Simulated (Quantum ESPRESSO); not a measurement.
**Band extrema and thermoelectric coefficients of KCuBr2 (invented, CuAu-ordered zincblende type)**

Aim: where do the bands of KCuBr2 (invented, CuAu-ordered zincblende type) have their extrema, how heavy are electrons and holes, and what Seebeck coefficient follows?

Calculated with Quantum ESPRESSO 7.5; DFT PBEsol, scalar-relativistic, plane waves, GBRV ultrasoft pseudopotentials.

This is a report of a sequence of runs, with most program output left out.

## (1) The structure

It takes space group P-4m2 (No. 115, tetragonal). Conventional cell: a = 4.679 Å, b = 4.679 Å, c = 6.616 Å, α = 90.00°, β = 90.00°, γ = 90.00°. Nearest to K lie 4 Br at 2.87 Å. Cu has 4 Br at 2.87 Å nearest. Br has 2 K at 2.87 Å and 2 Cu at 2.87 Å nearest. Farther neighbours and most contacts between anions are not listed.

## (2) A first look on a coarse mesh

A coarse mesh with broad smearing shows cheaply whether there is a gap and how far the cell is from rest. The later settings follow from it.

The input, probe.in:

```
 &control
    calculation='scf',
    prefix='x',
    outdir='./tmp',
    pseudo_dir='./pseudo',
    tprnfor=.true.,
    tstress=.true.,
    verbosity='high',
 /
 &system
    ibrav=0,
    nat=4,
    ntyp=3,
    ecutwfc=45.0,
    ecutrho=270.0,
    occupations='smearing',
    smearing='gaussian',
    degauss=0.01,
 /
 &electrons
    conv_thr=1.0d-07,
    mixing_beta=0.7,
    electron_maxstep=100,
 /
ATOMIC_SPECIES
 K      39.0983  K.upf
 Cu     63.5460  Cu.upf
 Br     79.9040  Br.upf
CELL_PARAMETERS angstrom
     4.678530000    0.000000000    0.000000000
     0.000000000    4.678530000    0.000000000
     0.000000000    0.000000000    6.616430000
ATOMIC_POSITIONS crystal
 K      0.000000000   0.000000000   0.000000000
 Cu     0.500000000   0.500000000   0.500000000
 Br     0.000000000   0.500000000   0.250000000
 Br     0.500000000   0.000000000   0.750000000
K_POINTS automatic
 4 4 4 0 0 0
```

Started as:

```bash
$ OMP_NUM_THREADS=1 mpirun -n 4 pw.x -nk 4 -in probe.in > probe.out
```

Wall time 25 s (4 MPI ranks of Arm Neoverse V2, shared host); peak memory 0.15 GiB.

A gap read on the k-mesh alone can miss the band edges.

This step gave:

```
free energy                  : -7369.0763 eV
energy per atom              : -1842.2691 eV
volume per atom              : 36.21 Å³
pressure                     : -1.051 GPa
gap on the ground-state mesh : 1.089 eV
```

Force by atom:

```
atom  x (eV/Å)  y (eV/Å)  z (eV/Å)  size
  K1      0.00      0.00      0.00  0.00
 Cu2      0.00      0.00      0.00  0.00
 Br3      0.00      0.00      1.79  1.79
 Br4      0.00      0.00     -1.79  1.79
```

The cell starts stretched (-1.1 GPa), and the mesh shows a gap of 1.09 eV.

## (3) Relaxation

Band edges move by tens of meV for each per cent of volume, so cell and ions are relaxed before anything is read from the bands.

The input, relax.in:

```
 &control
    calculation='vc-relax',
    prefix='x',
    outdir='./tmp',
    pseudo_dir='./pseudo',
    tprnfor=.true.,
    tstress=.true.,
    forc_conv_thr=2.0d-05,
    etot_conv_thr=1.0d-07,
    nstep=40,
 /
 &system
    ibrav=0,
    nat=4,
    ntyp=3,
    ecutwfc=45.0,
    ecutrho=270.0,
    occupations='fixed',
    nbnd=23,
 /
 &electrons
    conv_thr=1.0d-11,
    mixing_beta=0.7,
    electron_maxstep=100,
 /
 &ions
 /
 &cell
    press_conv_thr=0.1,
 /
ATOMIC_SPECIES
 K      39.0983  K.upf
 Cu     63.5460  Cu.upf
 Br     79.9040  Br.upf
CELL_PARAMETERS angstrom
     4.678530000    0.000000000    0.000000000
     0.000000000    4.678530000    0.000000000
     0.000000000    0.000000000    6.616430000
ATOMIC_POSITIONS crystal
 K      0.000000000   0.000000000   0.000000000
 Cu     0.500000000   0.500000000   0.500000000
 Br     0.000000000   0.500000000   0.250000000
 Br     0.500000000   0.000000000   0.750000000
K_POINTS automatic
 6 6 4 0 0 0
```

Started as:

```bash
$ OMP_NUM_THREADS=1 mpirun -n 4 pw.x -nk 4 -in relax.in > relax.out
```

Wall time 17 min (4 MPI ranks); peak memory 0.16 GiB.

Relaxation path (22 of 25):

```
step  energy less that of the first step (eV)  largest force (eV/Å)  volume (Å³)
   1                                   0.0000                1.7968       144.82
   2                                  -0.1338                1.7078       144.15
   3                                  -0.3240                1.5718       143.00
   4                                  -0.5854                1.3575       140.93
   6                                  -1.2081                0.2986       131.69
   7                                  -1.2367                0.1263       128.51
   8                                  -1.2393                0.0274       129.06
   9                                  -1.2398                0.0219       128.93
  10                                  -1.2403                0.0178       128.77
  11                                  -1.2410                0.0141       128.53
  12                                  -1.2420                0.0090       128.19
  14                                  -1.2444                0.0087       127.01
  15                                  -1.2455                0.0230       126.07
  16                                  -1.2460                0.0254       125.81
  17                                  -1.2469                0.0267       125.61
  18                                  -1.2483                0.0265       125.48
  19                                  -1.2502                0.0254       125.43
  20                                  -1.2526                0.0205       125.53
  22                                  -1.2545                0.0010       126.36
  23                                  -1.2546                0.0009       126.75
  24                                  -1.2546                0.0001       126.76
  25                                  -1.2369                0.0004       126.76
```

```
conventional cell, symmetrised  before  after   change
                         a (Å)   4.679  4.331   -7.4 %
                         b (Å)   4.679  4.331   -7.4 %
                         c (Å)   6.616  6.758   +2.1 %
              volume (Å³/atom)   36.21  31.69  -12.5 %
```

The atoms that moved most (Å, as changes of fractional coordinates times the final cell):

```
atom     dx     dy      dz  length
 Br3  0.000  0.000   0.515   0.515
 Br4  0.000  0.000  -0.515   0.515
```

Final coordinates:

```cif
data_structure
_symmetry_space_group_name_H-M 'P 1'
_symmetry_Int_Tables_number 1
_cell_length_a 4.3310
_cell_length_b 4.3310
_cell_length_c 6.7577
_cell_angle_alpha 90.000
_cell_angle_beta 90.000
_cell_angle_gamma 90.000
_cell_volume 126.76
loop_
_atom_site_label
_atom_site_type_symbol
_atom_site_fract_x
_atom_site_fract_y
_atom_site_fract_z
_atom_site_occupancy
K1 K 0.00000 0.00000 0.00000 1
Cu2 Cu 0.50000 0.50000 0.50000 1
Br3 Br 0.00000 0.50000 0.32628 1
Br4 Br 0.50000 0.00000 0.67372 1
```

This step gave:

```yaml
free_energy: -7370.3150 eV
energy_per_atom: -1842.5788 eV
volume_per_atom: 31.69 Å³
pressure: -0.04267 GPa
gap_on_the_ground_state_mesh: 1.256 eV
```

The relaxation ends with a largest force of 4.0e-4 eV/Å.

## (4) Ground state

The self-consistent density of the unstrained cell, on which its band runs build.

The input, scf.in:

```
 &control
    calculation='scf',
    prefix='x',
    outdir='./tmp',
    pseudo_dir='./pseudo',
    tprnfor=.true.,
    tstress=.true.,
 /
 &system
    ibrav=0,
    nat=4,
    ntyp=3,
    ecutwfc=45.0,
    ecutrho=270.0,
    occupations='fixed',
    nbnd=23,
 /
 &electrons
    conv_thr=1.0d-12,
    mixing_beta=0.7,
    electron_maxstep=100,
 /
ATOMIC_SPECIES
 K      39.0983  K.upf
 Cu     63.5460  Cu.upf
 Br     79.9040  Br.upf
CELL_PARAMETERS angstrom
     4.331006097    0.000000000    0.000000000
     0.000000000    4.331006097    0.000000000
     0.000000000    0.000000000    6.757714634
ATOMIC_POSITIONS crystal
 K      0.000000000   0.000000000   0.000000000
 Cu     0.500000000   0.500000000   0.500000000
 Br     0.000000000   0.500000000   0.326277765
 Br     0.500000000   0.000000000   0.673722235
K_POINTS automatic
 6 6 4 0 0 0
```

Started as:

```bash
$ OMP_NUM_THREADS=1 mpirun -n 4 pw.x -nk 4 -in scf.in > scf.out
```

Wall time 44 s (4 MPI ranks); peak memory 0.14 GiB; 2.9 min of CPU time.

Numbers from this step:

| Property | Result |
| --- | --- |
| pressure | -0.04167 GPa |

At this level the gap is 1.26 eV on the k-mesh of the self-consistent run, which can miss the band edges.

## (5) Band mesh and path

A mesh of 14×14×10 points at fixed density shows where the extrema lie and feeds the interpolation.

nscf.in, as its differences from scf.in of step 4:

```diff
@@ -1,3 +1,4 @@
  &control
-    calculation='scf',
+  verbosity = 'high'
+    calculation='nscf',
     prefix='x',
@@ -5,6 +6,5 @@
     pseudo_dir='./pseudo',
-    tprnfor=.true.,
-    tstress=.true.,
  /
  &system
+  nbnd = 31
     ibrav=0,
@@ -15,5 +15,6 @@
     occupations='fixed',
-    nbnd=23,
  /
  &electrons
+  diago_full_acc = .true.
+  diago_thr_init = 1.0d-9
     conv_thr=1.0d-12,
@@ -36,2 +37,2 @@
 K_POINTS automatic
- 6 6 4 0 0 0
+ 14 14 10 0 0 0
```

Started as:

```bash
$ OMP_NUM_THREADS=1 mpirun -n 4 pw.x -nk 4 -in nscf.in > nscf.out
```

Wall time 3 min (4 MPI ranks); peak memory 0.11 GiB.

Numbers from this step:

```yaml
gap_on_the_band_mesh: 1.215 eV
```

## (6) Bands along a path

The levels are followed along a path through the zone.

A path through the symmetry points, for the eye.

bands.in, as its differences from nscf.in of step 5:

```diff
@@ -2,3 +2,3 @@
   verbosity = 'high'
-    calculation='nscf',
+    calculation='bands',
     prefix='x',
@@ -36,3 +36,12 @@
  Br     0.500000000   0.000000000   0.673722235
-K_POINTS automatic
- 14 14 10 0 0 0
+K_POINTS crystal
+ 75
+   0.000000000  0.000000000  0.000000000 1
+   0.000000000  0.062500000  0.000000000 1
+   0.000000000  0.125000000  0.000000000 1
+   0.000000000  0.187500000  0.000000000 1
+   0.000000000  0.250000000  0.000000000 1
+   0.000000000  0.312500000  0.000000000 1
+   0.000000000  0.375000000  0.000000000 1
+   0.000000000  0.437500000  0.000000000 1
+      [... 67 more points cut here ...]
```

Started as:

```bash
$ OMP_NUM_THREADS=1 mpirun -n 4 pw.x -nk 4 -in bands.in > bands.out
```

The job ended after 64 s (4 MPI ranks; peak memory 0.1 GiB; 4.3 min of CPU time).

Electronic bands along the path, in eV, zero at the Fermi or highest occupied level of the dense run; v1 is the highest filled band, c1 the lowest empty one:

```
    point     v4     v3     v2     v1    c1    c2    c3    c4
        Γ  -0.90  -0.08  -0.08  -0.05  1.22  3.14  4.63  5.07
  halfway  -0.90  -0.56  -0.16  -0.08  2.23  3.81  4.85  5.51
        X  -0.82  -0.66  -0.33  -0.16  3.22  4.22  4.39  5.94
  halfway  -0.97  -0.78  -0.62  -0.36  3.82  4.12  4.53  5.48
        M  -1.08  -1.08  -0.59  -0.58  3.60  4.07  4.07  6.71
  halfway  -0.86  -0.69  -0.51  -0.21  3.07  4.57  4.59  5.83
        Γ  -0.90  -0.08  -0.08  -0.05  1.22  3.14  4.63  5.07
  halfway  -0.91  -0.15  -0.07  -0.07  1.72  3.28  4.50  4.92
        Z  -0.92  -0.22  -0.05  -0.05  2.53  3.01  4.33  5.09
  halfway  -0.90  -0.55  -0.14  -0.08  2.73  3.68  4.84  5.35
        R  -0.81  -0.65  -0.32  -0.13  2.68  4.53  5.25  5.50
  halfway  -0.97  -0.79  -0.57  -0.38  3.90  4.66  4.88  5.43
        A  -1.08  -1.08  -0.67  -0.52  4.30  4.30  4.44  5.72
  halfway  -0.86  -0.70  -0.45  -0.22  3.58  4.18  4.90  5.50
        Z  -0.92  -0.22  -0.05  -0.05  2.53  3.01  4.33  5.09
jump to X  -0.82  -0.66  -0.33  -0.16  3.22  4.22  4.39  5.94
  halfway  -0.81  -0.66  -0.32  -0.15  2.91  4.37  4.82  5.65
        R  -0.81  -0.65  -0.32  -0.13  2.68  4.53  5.25  5.50
jump to M  -1.08  -1.08  -0.59  -0.58  3.60  4.07  4.07  6.71
  halfway  -1.08  -1.08  -0.63  -0.55  3.94  4.18  4.18  6.29
        A  -1.08  -1.08  -0.67  -0.52  4.30  4.30  4.44  5.72
```

The path shows an indirect gap of 1.22 eV (valence top between M and Γ, conduction bottom at Γ). The least direct gap is 1.27 eV.

## (7) Search between mesh points

An extremum need not lie on a mesh point. Small steps around each candidate give slope and curvature, and a Newton step moves towards the true extremum.

Changes to bands.in since step 6:

```diff
@@ -37,11 +37,21 @@
 K_POINTS crystal
- 75
-   0.000000000  0.000000000  0.000000000 1
-   0.000000000  0.062500000  0.000000000 1
-   0.000000000  0.125000000  0.000000000 1
-   0.000000000  0.187500000  0.000000000 1
-   0.000000000  0.250000000  0.000000000 1
-   0.000000000  0.312500000  0.000000000 1
-   0.000000000  0.375000000  0.000000000 1
-   0.000000000  0.437500000  0.000000000 1
-      [... 67 more points cut here ...]
+ 19
+   0.071428571  0.071428571  0.000000000 1
+   0.103473474  0.071428571  0.000000000 1
+   0.071428571  0.103473474  0.000000000 1
+   0.071428571  0.071428571  0.050000000 1
+   0.094087739  0.094087739  0.000000000 1
+   0.094087739  0.048769404  0.000000000 1
+   0.094087739  0.071428571  0.035355339 1
+   0.094087739  0.071428571 -0.035355339 1
+   0.071428571  0.094087739  0.035355339 1
+   0.071428571  0.094087739 -0.035355339 1
+   0.039383669  0.071428571  0.000000000 1
+   0.071428571  0.039383669  0.000000000 1
+   0.071428571  0.071428571 -0.050000000 1
+   0.048769404  0.048769404  0.000000000 1
+   0.048769404  0.094087739  0.000000000 1
+   0.048769404  0.071428571 -0.035355339 1
+   0.048769404  0.071428571  0.035355339 1
+   0.071428571  0.048769404 -0.035355339 1
+   0.071428571  0.048769404  0.035355339 1
```

Wall time 19 s (4 MPI ranks); peak memory 0.11 GiB; 76 s of CPU time.

## (8) Search between mesh points

The input, bands.in:

```
 &control
  verbosity = 'high'
    calculation='bands',
    prefix='x',
    outdir='./tmp',
    pseudo_dir='./pseudo',
 /
 &system
  nbnd = 31
    ibrav=0,
    nat=4,
    ntyp=3,
    ecutwfc=45.0,
    ecutrho=270.0,
    occupations='fixed',
 /
 &electrons
  diago_full_acc = .true.
  diago_thr_init = 1.0d-9
    conv_thr=1.0d-12,
    mixing_beta=0.7,
    electron_maxstep=100,
 /
ATOMIC_SPECIES
 K      39.0983  K.upf
 Cu     63.5460  Cu.upf
 Br     79.9040  Br.upf
CELL_PARAMETERS angstrom
     4.331006097    0.000000000    0.000000000
     0.000000000    4.331006097    0.000000000
     0.000000000    0.000000000    6.757714634
ATOMIC_POSITIONS crystal
 K      0.000000000   0.000000000   0.000000000
 Cu     0.500000000   0.500000000   0.500000000
 Br     0.000000000   0.500000000   0.326277765
 Br     0.500000000   0.000000000   0.673722235
K_POINTS crystal
 19
   0.082408505  0.082408505  0.000000000 1
   0.093090139  0.082408505  0.000000000 1
   0.082408505  0.093090139  0.000000000 1
   0.082408505  0.082408505  0.016666667 1
   0.089961561  0.089961561  0.000000000 1
   0.089961561  0.074855449  0.000000000 1
   0.089961561  0.082408505  0.011785113 1
   0.089961561  0.082408505 -0.011785113 1
   0.082408505  0.089961561  0.011785113 1
   0.082408505  0.089961561 -0.011785113 1
   0.071726871  0.082408505  0.000000000 1
   0.082408505  0.071726871  0.000000000 1
   0.082408505  0.082408505 -0.016666667 1
   0.074855449  0.074855449  0.000000000 1
   0.074855449  0.089961561  0.000000000 1
   0.074855449  0.082408505 -0.011785113 1
   0.074855449  0.082408505  0.011785113 1
   0.082408505  0.074855449 -0.011785113 1
   0.082408505  0.074855449  0.011785113 1
```

Run time: 19 s. Hardware: 4 MPI ranks; peak memory 0.11 GiB.

## (9) Effective masses

The curvature is taken from levels at small steps around each extremum, in 13 directions and at two step lengths.

The input, bands.in:

```
 &control
  verbosity = 'high'
    calculation='bands',
    prefix='x',
    outdir='./tmp',
    pseudo_dir='./pseudo',
 /
 &system
  nbnd = 31
    ibrav=0,
    nat=4,
    ntyp=3,
    ecutwfc=45.0,
    ecutrho=270.0,
    occupations='fixed',
 /
 &electrons
  diago_full_acc = .true.
  diago_thr_init = 1.0d-9
    conv_thr=1.0d-12,
    mixing_beta=0.7,
    electron_maxstep=100,
 /
ATOMIC_SPECIES
 K      39.0983  K.upf
 Cu     63.5460  Cu.upf
 Br     79.9040  Br.upf
CELL_PARAMETERS angstrom
     4.331006097    0.000000000    0.000000000
     0.000000000    4.331006097    0.000000000
     0.000000000    0.000000000    6.757714634
ATOMIC_POSITIONS crystal
 K      0.000000000   0.000000000   0.000000000
 Cu     0.500000000   0.500000000   0.500000000
 Br     0.000000000   0.500000000   0.326277765
 Br     0.500000000   0.000000000   0.673722235
K_POINTS crystal
 159
   0.000000000  0.000000000  0.000000000 1
   0.005514408  0.000000000  0.000000000 1
   0.000000000  0.005514408  0.000000000 1
   0.000000000  0.000000000  0.008604190 1
   0.003899275  0.003899275  0.000000000 1
   0.003899275 -0.003899275  0.000000000 1
   0.003899275  0.000000000  0.006084081 1
   0.003899275  0.000000000 -0.006084081 1
      [... 151 more points cut here ...]
```

It took 2.5 min on 4 MPI ranks; peak memory 0.11 GiB; 9.9 min of CPU time.

Numbers from this step:

| Property | Result |
| --- | --- |
| gap | 1.214 eV |
| least direct gap at the extrema | 1.266 eV |

Principal masses from central differences at 0.008 and 0.03 1/Å; none where several bands meet, where no mass tensor could be fitted or where the gap at the point is too small for a parabola; 0.04 and 0.08 1/Å away from Γ, extrapolated to zero step, since the plane-wave count jumps with k. Band extrema:

```
      band     point      k1      k2    k3  valleys in the zone  degeneracy  E - E_VBM (eV)  direct gap there (eV)  m1 (m_e)  m2 (m_e)  m3 (m_e)  DOS mass of one valley (m_e)  conductivity mass (m_e)  non-parabolicity (1/eV)
conduction         Γ       0       0     0                    1           1           1.214                  1.266     0.305     0.305     0.344                         0.318                    0.317                        -
   valence  Γ-M 0.16  0.0821  0.0821     0                    4           1               0                  1.533      1.69      1.78       4.2                          2.33                     2.16                        -
   valence         A    -0.5    -0.5  -0.5                    1           1         -0.5222                  4.826      6.17      9.18      9.18                          8.04                      7.9                        -
```

Cartesian directions of the cell. Directional masses, by row:

```
      band     point  branch from the edge  offset from the edge (eV)  m along 100 (m_e)  m along 010 (m_e)  m along 001 (m_e)  m along 110 (m_e)  m along 101 (m_e)  m along 011 (m_e)  m along 111 (m_e)
conduction         Γ                     1                          0              0.305              0.305              0.344              0.305              0.324              0.324              0.317
   valence  Γ-M 0.16                     1                          0               1.73               1.73                4.2               1.69               2.45               2.45               2.11
   valence         A                     1                          0               9.25               9.25               6.24               9.23               7.35               7.35               7.87
```

The band alignment (eV, zero at the valence-band maximum):

```
                  energy (eV)
    conduction Γ         1.21
valence Γ-M 0.16         0.00
       valence A        -0.52
```

The refined gap is 1.214 eV, 41 meV under the value on the ground-state mesh, which misses an extremum.

(Continued in part 2 of 2.)

[Launcher and loader lines and one remark on files are left out of these logs.]

[Logs are printed without paths, hosts, clocks, repeated set-up lines and the standing remarks that a program may print on its own settings, such as how far it seeks lower states.]

[Hosts, paths, dates, database ids (printed as entryN), source tags and the programs' standing remarks are cut or masked in the printed files.]
